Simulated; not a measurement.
# Band gap of MoS2/WS2 (heterobilayer) from density functionals to GW

Wanted: a ladder of band gaps for MoS2/WS2 (heterobilayer), from density functionals to G0W0.

Program: an electronic-structure code. Level of theory: density functionals, hybrids and G0W0, plane waves, PAW. Results are calculated unless marked as measured.

### Step 1. Starting point

The cell holds 6 atoms: 1 Mo, 4 S and 1 W. Its edges and angles: a = 3.155 Å, b = 3.155 Å, c = 42.800 Å, α = 90.0°, β = 90.0°, γ = 120.0°. Regions: layer 1 (MoS2), 3 atoms (1 Mo and 2 S); layer 2 (WS2), 3 atoms (1 W and 2 S). Vacuum lies along c.

The structure was relaxed with PBE-D3(BJ). At the settings of the band run the largest force is still 0.11 eV/Å. The runs that relaxed it are not among those shown. Spin-orbit coupling is left out unless a step names it. The default PAW set here is soft_2. Its files were made with PBE. The Coulomb interaction is cut off across the vacuum.

### Step 2. PBE on the 9×9×1 mesh

Levels along a band path and on the mesh show where this functional puts the band edges.

This step: DFT, PBE, plane waves, PAW.

File input.yaml:

```yaml
crystal:
  lattice:
    - [3.1545418407, 0.0, 0.0]
    - [-1.5772709203, 2.7319133713, 0.0]
    - [0.0, 0.0, 42.8]
  atoms:
    - { symbol: Mo, position: [0.3333333333, 0.6666666667, 0.4223355719] }
    - { symbol: S, position: [0.6666666667, 0.3333333333, 0.4589079125] }
    - { symbol: S, position: [0.6666666667, 0.3333333333, 0.3857211132] }
    - { symbol: W, position: [0.0, 0.0, 0.5774157734] }
    - { symbol: S, position: [0.6666666667, 0.3333333333, 0.6142788868] }
    - { symbol: S, position: [0.6666666667, 0.3333333333, 0.5405943044] }
  periodic: [true, true, false]
kpoints:
  mp_grid: { grid: [9, 9, 1] }
  band_path:
    path:
      - [0, 0, 0]
      - [0.5, 0, 0]
      - [0.3333333333333, 0.3333333333333, 0]
      - [0, 0, 0]
    npoints: 6
hamiltonian:
  xc: pbe
scf:
  occupations: { method: fermi_dirac, width: 0.02 }
  n_extra_bands: 6
output:
  eigenvalues: true
  forces: true
  stress: true
  write_density: true
  write_potential: true
  elf: true
  volumetric_format: npy
```

Run with:

```bash
$ dft run input.yaml --threads 3 --pin off --max-ram 64512MiB --backend cuda --events-out ev --progress --plain --runs-dir out --devices 1 --max-vram 24GiB  # rebuilt from the run's record
```

Numbers of over 12 decimals in the logs are rounded to 6 here.

Output:

```text
scf.n_extra_bands = 6 over 26 filled bands (N_el = 52.0): the run solves 32 bands
GPUs: using 1 of 1 available (devices: 1).
Engine: dft, x86_64-unknown-linux-gnu
Pseudopotentials: kind: paw
Pseudopotential: Mo, paw, valence charge 14, recommended cutoff 420 eV (normal), Mo.paw
Pseudopotential: S, paw, valence charge 6, recommended cutoff 420 eV (normal), S.paw
Pseudopotential: W, paw, valence charge 14, recommended cutoff 420 eV (normal), W.paw
Functional definition: PBE
  parameter kappa = 0.804
  parameter beta = 0.066725
  exchange = pbe_x(kappa = kappa, mu = beta*pi^2/3)
  correlation = pbe_c(beta = beta)
device memory: the entry about to start is reckoned to put 3.1 GiB on a device that reports 43.9 GiB free (of which the cap on the GPU budget leaves the run 24.0 GiB)
GPU FFT provider: cuFFT
GPU libraries: cuBLAS 13.8.2, cuFFT 12.4.0, cuSOLVER 12.3.4
Crystal: 6 atoms, lattice volume = 368.848 Å³
Basis set: ecut = 420 eV, 7127 PW (Γ), exchange–correlation on 48×48×576 points (8 copies of the dense FFT grid, shifted against one another)
Bands: 32, of which v1, the nominal top of the filled ones, is band 26 counted from 1 (25 counted from 0)
Symmetry: 6 space group operations
Space group: P3m1 (ITA 156), of the structure as read, at distance tolerance 7.2e-5 Å
k-points: 12 of 81 (time reversal used)
Non-local potential: Mo, projectors of the file, l = 0: 3, l = 1: 2, l = 2: 2, l = 3: 1
Non-local potential: S, projectors of the file, l = 0: 2, l = 1: 2, l = 2: 2
Non-local potential: W, projectors of the file, l = 0: 3, l = 1: 2, l = 2: 2, l = 3: 1
PAW form: soft (Blöchl's): semilocal exchange-correlation on the pseudo side does not see the compensation charge
PAW one-centre angular grid: Mo, 590 points (default); XC on 64 Gauss nodes
PAW one-centre angular grid: S, 110 points (default); XC on 64 Gauss nodes
PAW one-centre angular grid: W, 590 points (default); XC on 64 Gauss nodes
Initial density: superposition of atomic densities (neutral atoms: chi_scale 0, normalization atom), corrected by the library's trained network
Initial wavefunctions: pseudopotential atomic-orbital guess
GPU buffer pool allocated for 165888 grid points (all kernels)
GPU transforms: local potential and band sums: pruned to the plane-wave sphere, on 24×24×288
Functional: x = pbe(κ = 0.804, μ = 0.219515), c = pbe(β = 0.066725)
SCF iter   1: F=—  HF=-18954.179643 eV  |F-HF|=—  |Δ(HF+E_count)|=         —  Δρ=3.15e-3  dr2=6.08e-2  ethr=1.77e-3  ⟨swp⟩=17.3  Hψ=3172  notcnv=0
preconditioner: auto → Resta (q_TF=auto, 1.968 Å⁻¹)  ε∞=3.1  [insulator: Δε(μ)=1.537 eV  Ē_g=8.063 eV  σ=0.020 eV  W_gap=1.00  n_scr=26 (ndim 8)  ℏωp=11.6 eV  f_vac=0.685  D(μ)=0.00/eV (n_scr^D=0)  ε∞_Penn≈3.1  vacuum switching on, ρ_ref=4.7e-3 e/Å³]
SCF iter   2: F=—  HF=-18954.188544 eV  |F-HF|=—  |Δ(HF+E_count)|=   8.90e-3  Δρ=2.05e-3  dr2=4.09e-2  ethr=1.17e-4  ⟨swp⟩=4.6  Hψ=1061  notcnv=0
SCF iter   3: F=—  HF=-18954.186042 eV  |F-HF|=—  |Δ(HF+E_count)|=   2.50e-3  Δρ=1.27e-3  dr2=2.91e-3  ethr=7.87e-5  ⟨swp⟩=3.6  Hψ=695  notcnv=0
SCF iter   4: F=—  HF=-18954.189648 eV  |F-HF|=—  |Δ(HF+E_count)|=   3.61e-3  Δρ=6.09e-4  dr2=3.19e-3  ethr=5.60e-6  ⟨swp⟩=3.6  Hψ=972  notcnv=0
SCF iter   5: F=—  HF=-18954.189689 eV  |F-HF|=—  |Δ(HF+E_count)|=   4.13e-5  Δρ=1.61e-4  dr2=2.70e-4  ethr=5.60e-6  ⟨swp⟩=2.8  Hψ=595  notcnv=0
SCF iter   6: F=—  HF=-18954.189675 eV  |F-HF|=—  |Δ(HF+E_count)|=   1.36e-5  Δρ=7.53e-5  dr2=1.02e-4  ethr=5.20e-7  ⟨swp⟩=2.9  Hψ=836  notcnv=0  defer=2
SCF iter   7: F=—  HF=-18954.189708 eV  |F-HF|=—  |Δ(HF+E_count)|=   3.26e-5  Δρ=5.53e-5  dr2=4.44e-5  ethr=1.96e-7  ⟨swp⟩=3.0  Hψ=693  notcnv=0  defer=2
SCF iter   8: F=—  HF=-18954.189957 eV  |F-HF|=—  |Δ(HF+E_count)|=   2.49e-4  Δρ=2.26e-5  dr2=4.89e-6  ethr=8.53e-8  ⟨swp⟩=2.8  Hψ=594  notcnv=0  defer=2
SCF iter   9: F=—  HF=-18954.189957 eV  |F-HF|=—  |Δ(HF+E_count)|=   3.71e-7  Δρ=8.93e-6  dr2=8.29e-7  ethr=9.40e-9  ⟨swp⟩=3.2  Hψ=742  notcnv=0  defer=2
SCF iter  10: F=-18954.189957 eV  HF=-18954.189957 eV  |F-HF|=5.74e-9  |Δ(HF+E_count)|=   2.51e-8  Δρ=2.00e-6  dr2=2.61e-8  ethr=1.92e-10  ⟨swp⟩=21.2  Hψ=5191  notcnv=0
SCF 1 converged in 10 iterations: F = -18954.189957 eV  dr2 = 2.61e-8
[...]
device memory: the entry about to start is reckoned to put 2.7 GiB on a device that reports 43.9 GiB free (of which the cap on the GPU budget leaves the run 24.0 GiB)
NSCF: frozen V_eff on 19 k-points, pencils in batches of 32, up to order 144
SCF converged after 10 iterations
Free energy (F): -18954.189957 eV
Harris-Foulkes:  -18954.189957 eV  (|F-HF|=5.74e-9)
Internal energy: -18954.189957 eV  (E = F + TS)
E sigma→0 (E₀):  -18954.189957 eV
Fermi energy:    -4.864632 eV
--- Per-component energies (eV) ---
  E_band       = -1198.233365
  E_kinetic    = 1323.185807
  E_local      = -192540.193361  (includes V_loc(G=0)·N_el)
  E_nonlocal   = 256.529504
  E_hartree    = 95435.555199
  E_xc         = -840.954556
  E_vxc        = -820.386818  (∫ρ·V_xc dr)
  E_paw        = -14164.707654  (= ΣΔE_a)
  E_vpaw       = -288.487307  (= ΣTr[D̂ρ^β])
  E_aug_tail   = -0.000023  (compensation charges beyond the density's cutoff)
  E_ewald      = 91576.395128
  E_smearing   = -0.000000  (= −TS)
  E_closure    = 0.000000  (closes the sum)
  Σ components = -18954.189957   (vs F -18954.189957, Δ=0.00e0)
--- Forces (eV/Å), atoms counted from 1 ---
  atom   1  Mo    -0.00000000    -0.00000000    -0.05471308
  atom   2  S     -0.00000000    -0.00000000     0.00655897
  atom   3  S     -0.00000000    -0.00000000    -0.11270267
  atom   4  W     -0.00000000    -0.00000000     0.05762795
  atom   5  S      0.00000000     0.00000000     0.10859458
  atom   6  S      0.00000000     0.00000000    -0.00537680
  max |Σ_I F_I| component: 1.11e-5 eV/Å
--- 2D stress c σ (N/m, compression-positive) ---
        4.119453       0.000000       0.000000
        0.000000       4.119453       0.000000
        0.000000       0.000000       0.000000
  P = ½ c Tr σ = 4.1195 N/m
--- Band table (eV; the first three rows and the last of 12) ---
[... rows of the band table ...]
```

Elapsed: 4 s, on 1 × NVIDIA H100 80GB HBM3 (shared by 3 runs) with 3 threads of AMD EPYC 7R13 (Zen 3), shared host; peak memory 1.1 GiB.

The column dr2 measures how far the density is from self-consistency, as an energy; F and HF (Harris–Foulkes) agree once it is small.

Numbers from this step:

* filled bands: 26
* gap: 1.429 eV
* valence top at: Γ
* conduction bottom at: K
* least direct gap: 1.551 eV
* cell height: 42.8 Å
* thickness between outer atoms: 9.782 Å
* ionisation potential (top face): 5.563 eV
* electron affinity (top face): 4.134 eV

Over mesh and path the gap is 1.429 eV, from k = Γ to k = (0.333, 0.333, 0.000). The least direct gap found is 1.551 eV, at k = (0.333, 0.333, 0.000).

### Step 3. PBE+SOC on the 9×9×1 mesh

This run has two-component orbitals with spin-orbit coupling.

This step: DFT, PBE with spin-orbit coupling, plane waves, PAW.

input.yaml, the sections that differ from step 2:

```yaml
kpoints:
  mp_grid: { grid: [9, 9, 1] }
  band_path:
    path: [[0.0, 0.0, 0.0], [0.5, 0.0, 0.0], [0.3333333333, 0.3333333333, 0.0]]
    npoints: 1
scf:
  occupations: { method: fixed }
  n_extra_bands: 12
magnetization:
  noncollinear: true
  spin_orbit: true
output:
  eigenvalues: true
  forces: true
  stress: true
# crystal, hamiltonian: as in step 2
```

Output:

```text
[...]
GPUs: using 1 of 1 available (devices: 1).
[...]
non-collinear run that drives no moment, with spin-orbit: no starting moment large enough to seed its density (crystal.atoms[].spin), no starting occupations that ask for one, no magnetisation constraint and no magnetic field, so the semilocal B_xc is pinned to zero
[...]
GPU FFT provider: cuFFT
GPU libraries: cuBLAS 13.8.2, cuFFT 12.4.0, cuSOLVER 12.3.4
Crystal: 6 atoms, lattice volume = 368.848 Å³
Basis set: ecut = 420 eV, 7127 PW (Γ), exchange–correlation on 48×48×576 points (8 copies of the dense FFT grid, shifted against one another)
Bands: 64, of which v1, the nominal top of the filled ones, is band 52 counted from 1 (51 counted from 0)
Symmetry: 6 space group operations + 6 with time reversal
[...]
k-points: 12 of 81 (time reversal used)
[...]
site 4: m = (+0.0000, +0.0000, +0.0000) μB, |m| = 0.0000 μB  (R = 0.99 Å)
  site 5: m = (+0.0000, +0.0000, +0.0000) μB, |m| = 0.0000 μB  (R = 0.99 Å)
Free energy (F): -18979.974610 eV
[...]
Internal energy: -18979.974610 eV  (E = F + TS)
E sigma→0 (E₀):  -18979.974610 eV
Fermi energy:    -5.476719 eV
[...]
--- Forces (eV/Å), atoms counted from 1 ---
  atom   1  Mo    -0.00000000    -0.00000000    -0.05460759
  atom   2  S     -0.00000000    -0.00000000     0.00793707
  atom   3  S     -0.00000000    -0.00000000    -0.11368958
  atom   4  W     -0.00000000    -0.00000000     0.05743864
  atom   5  S      0.00000000     0.00000000     0.10530849
  atom   6  S     -0.00000000     0.00000000    -0.00240171
  max |Σ_I F_I| component: 1.47e-5 eV/Å
--- 2D stress c σ (N/m, compression-positive) ---
        4.069681       0.000000       0.000000
        0.000000       4.069681       0.000000
        0.000000       0.000000       0.000000
  P = ½ c Tr σ = 4.0697 N/m
--- Band table (eV; the first three rows and the last of 12) ---
[... rows of the band table ...]
[key lines of the parts left out:]
SCF converged after 14 iterations
Magnetization: |M| = 0.0000 μB,  M = (+0.0000, +0.0000, +0.0000) μB
```

Wall time 8.1 s (1 × NVIDIA H100 80GB HBM3 (shared by 3 runs) with 3 threads); peak memory 1.1 GiB; 13 s of CPU time.

Numbers from this step:

```yaml
gap: 1.331 eV
valence_top_at: K
conduction_bottom_at: K
least_direct_gap: 1.331 eV
cell_height: 42.8 Å
thickness_between_outer_atoms: 9.782 Å
ionisation_potential_top_face: 5.467 eV
electron_affinity_top_face: 4.137 eV
```

Over mesh and listed points the gap is 1.331 eV, direct, at k = (0.333, 0.333, 0.000). PBE+SOC against PBE: 1.331 − 1.429 = −0.098 eV. Mesh, set of files and cutoff are the same, but the valence top lies at another k point, so this need not be the shift of one pair of states. The spin-orbit run sees mesh and listed points alone, so its gap is an upper bound: the coupling can move an edge off these points, the more so as this crystal has no centre of inversion, and the change over the zone, its sign included where it is small, is not known.

### Step 4. HSE06 on the 9×9×1 mesh

HSE06 mixes in a quarter of exact exchange at short range.

This step: DFT, HSE06, plane waves, PAW.

input.yaml: that of step 3 with these lines changed.

```diff
@@ -19,12 +19,11 @@
 hamiltonian:
-  xc: pbe
+  xc: hse06
 scf:
   occupations: { method: fixed }
-  n_extra_bands: 12
-magnetization:
-  noncollinear: true
-  spin_orbit: true
+  n_extra_bands: 6
 output:
   eigenvalues: true
-  forces: true
-  stress: true
+  write_density: true
+  write_potential: true
+  elf: true
+  volumetric_format: npy
```

Output:

```text
[...]
GPUs: using 1 of 1 available (devices: 1).
[...]
davidson cushion auto → on  (no smearing: the cushion is to keep the highest requested band from converging to the state above it; pin scf.eigensolver.cushion to override)
[...]
GPU FFT provider: cuFFT
GPU libraries: cuBLAS 13.8.2, cuFFT 12.4.0, cuSOLVER 12.3.4
Crystal: 6 atoms, lattice volume = 368.848 Å³
Basis set: ecut = 420 eV, 7127 PW (Γ)
[...]
Free energy (F): -18959.249712 eV
Frozen-core exchange: fock
[...]
Internal energy: -18959.249712 eV  (E = F + TS)
E sigma→0 (E₀):  -18959.249712 eV
Fermi energy:    -6.009227 eV
[...]
--- Band table (eV; the first three rows and the last of 12) ---
[... rows of the band table ...]
  the weakly bound empty levels are not read free of the cell's end (exact_exchange)
```

Run time: 29 s. Hardware: 1 × NVIDIA H100 80GB HBM3 (shared by 3 runs) with 3 threads; peak memory 2 GiB.

Numbers from this step:

```yaml
gap: 1.911 eV
valence_top_at: Γ
conduction_bottom_at: K
least_direct_gap: 1.999 eV
ionisation_potential_top_face: 6.004 eV
electron_affinity_top_face: 4.092 eV
exact_exchange_fraction: 0.25
```

Over mesh and listed points the gap is 1.911 eV, from k = Γ to k = (0.333, 0.333, 0.000). The least direct gap found is 1.999 eV, at k = (0.333, 0.333, 0.000). HSE06 against PBE: 1.911 − 1.429 = +0.482 eV, with the same mesh, files and cutoff, and both edges at the same k points. The program's warnings for this run: xc potential rough in thin density.

### Step 5. G0W0@PBE, 9×9×1 mesh, 599 empty bands, screening to 80 eV

G0W0 replaces the xc potential by a self-energy built once from the orbitals of the start. Levels are corrected in the window of bands that the input names, at points of the mesh.

This step: G0W0 on PBE, plane waves, PAW.

input.yaml: that of step 4 with these lines changed.

```diff
@@ -15,15 +15,12 @@
   mp_grid: { grid: [9, 9, 1] }
-  band_path:
-    path: [[0.0, 0.0, 0.0], [0.5, 0.0, 0.0], [0.3333333333, 0.3333333333, 0.0]]
-    npoints: 1
 hamiltonian:
-  xc: hse06
+  xc: pbe
 scf:
   occupations: { method: fixed }
-  n_extra_bands: 6
-output:
-  eigenvalues: true
-  write_density: true
-  write_potential: true
-  elf: true
-  volumetric_format: npy
+  convergence: { dr2_threshold: 1.0e-10 }
+gw:
+  n_empty_bands: 599
+  ecut_chi: 80.0
+  qp_bands: [v2, c2]
+  qp_kpoints: band_edges
+  screening: { model: contour_deformation }
```

Output:

```text
GPUs: using 1 of 1 available (devices: 1).
[...]
GPU FFT provider: cuFFT
GPU libraries: cuBLAS 13.8.2, cuFFT 12.4.0, cuSOLVER 12.3.4
Crystal: 6 atoms, lattice volume = 368.848 Å³
Basis set: ecut = 420 eV, 7127 PW (Γ)
Bands: 32, of which v1, the nominal top of the filled ones, is band 26 counted from 1 (25 counted from 0)
[... 1 set-up line as in the run before ...]
[...]
k-points: 12 of 81 (time reversal used)
[...]
1    28     -3.2793   -13.7142    -4.0854   -18.4864  0.7326    -2.5803    -2.5925  root
[...]
11    25     -5.9169   -19.2545     0.4616   -18.8599  0.7299    -5.8499    -5.8499  root
    11    26     -5.6946   -18.8241     0.5218   -18.1462  0.7471    -5.8512    -5.8508  root
    11    27     -4.1431   -16.2034    -3.6594   -20.5766  0.7263    -3.4182    -3.4295  root
    11    28     -3.7533   -15.8531    -3.5577   -19.9388  0.7471    -3.2200    -3.2253  root
[key lines of the parts left out:]
SCF converged after 15 iterations
Free energy (F): -18954.189994 eV
Fermi energy:    -5.571919 eV
```

It took 75 s on 1 × NVIDIA H100 80GB HBM3 (shared by 3 runs) with 3 threads; peak memory 3 GiB; 2.1 min of CPU time.

Numbers from this step:

```
bands summed                                    : 625
plane waves in the screening matrix             : 567
G0W0 gap over the corrected points              : 2.261 eV
k of the valence top                            : 0, 0, 0
k of the conduction bottom                      : 0.3333, 0.3333, 0
starting gap on the mesh                        : 1.429 eV
Z at the valence top                            : 0.7389
Z at the conduction bottom                      : 0.7263
least direct G0W0 gap over the corrected points : 2.420 eV
```

Over 9 of 12 irreducible mesh points the G0W0 gap is 2.261 eV, from k = Γ to k = (0.333, 0.333, 0.000). The PBE gap of this run on the mesh is 1.429 eV. The two states that bound the G0W0 gap lie that far apart at the start, so the correction of the gap is 2.261 − 1.429 = +0.832 eV.

### Step 6. Gap and time by level

Each gap is the least one over the points named; times are wall times on shared hosts, not benchmarks. A G0W0 time includes the run's own self-consistent start. Runs with listed points see these and the mesh alone, so an edge that moves elsewhere is missed.

```
   level   mesh       files, cutoff  bands summed, screening                           points  gap (eV)            valence top      conduction bottom  least direct gap (eV)   time
     PBE  9×9×1  soft_2 PAW, 420 eV                        -                    mesh and path     1.429                      Γ  (0.333, 0.333, 0.000)                  1.551    4 s
 PBE+SOC  9×9×1  soft_2 PAW, 420 eV                        -           mesh and listed points     1.331  (0.333, 0.333, 0.000)  (0.333, 0.333, 0.000)                  1.331  8.1 s
   HSE06  9×9×1  soft_2 PAW, 420 eV                        -           mesh and listed points     1.911                      Γ  (0.333, 0.333, 0.000)                  1.999   29 s
G0W0@PBE  9×9×1  soft_2 PAW, 420 eV               625, 80 eV  9 of 12 irreducible mesh points     2.261                      Γ  (0.333, 0.333, 0.000)                  2.420   75 s
```

### Step 7. Results

| Item | Value |
| --- | --- |
| PBE, over mesh and path | 1.429 eV |
| PBE+SOC, over mesh and listed points | 1.331 eV |
| HSE06, over mesh and listed points | 1.911 eV |
| G0W0@PBE, over 9 of 12 irreducible mesh points | 2.261 eV |
| known limits | finite bands, screening cutoff and k mesh; no spin-orbit coupling in G0W0 |

In words: The rows run from 1.331 eV (PBE+SOC) to 2.261 eV (G0W0@PBE). They differ in the points over which the gap was sought as well as in level, so only pairs that share these are like for like. HSE06 against PBE: 1.911 − 1.429 = +0.482 eV, with the same mesh, files and cutoff, and both edges at the same k points. G0W0@PBE moves the gap of its own start on the mesh by 2.261 − 1.429 = +0.832 eV, between the same two levels. Both edges that PBE shows over mesh and path lie at k points where levels were corrected. Levels at other points were not corrected, so a lower G0W0 gap elsewhere in the zone is not ruled out. What spin-orbit coupling does to the G0W0 levels was not computed, so no sum with the G0W0 gap is formed. For G0W0@PBE: no second run with other bands and screening cutoff is shown, so the distance to the basis limit is not known. The G0W0 runs are scalar-relativistic. No pair of G0W0 runs that differ in the mesh alone is shown (9×9×1 is a supercell whose nearest images lie 28 Å apart), so the error from the mesh is not known here. G0W0 is shown with one set of atomic data (soft_2 PAW), so the error from the files is not known here.

[Paths, hosts, dates, memory and timing lines, banners, echoed tables and standing remarks are left out of the program output.]

[Logs are printed without paths, hosts, clocks, repeated set-up lines and the standing remarks that a program may print on its own settings, such as how far it seeks lower states.]

[Runs of the session that timed out or met a known fault of the program may be left out.]

[Cells called generated may have been cut or substituted from an entry of the Crystallography Open Database or the Materials Project.]

[Hosts, paths, dates, database ids (printed as entryN), source tags and the programs' standing remarks are cut or masked in the printed files.]
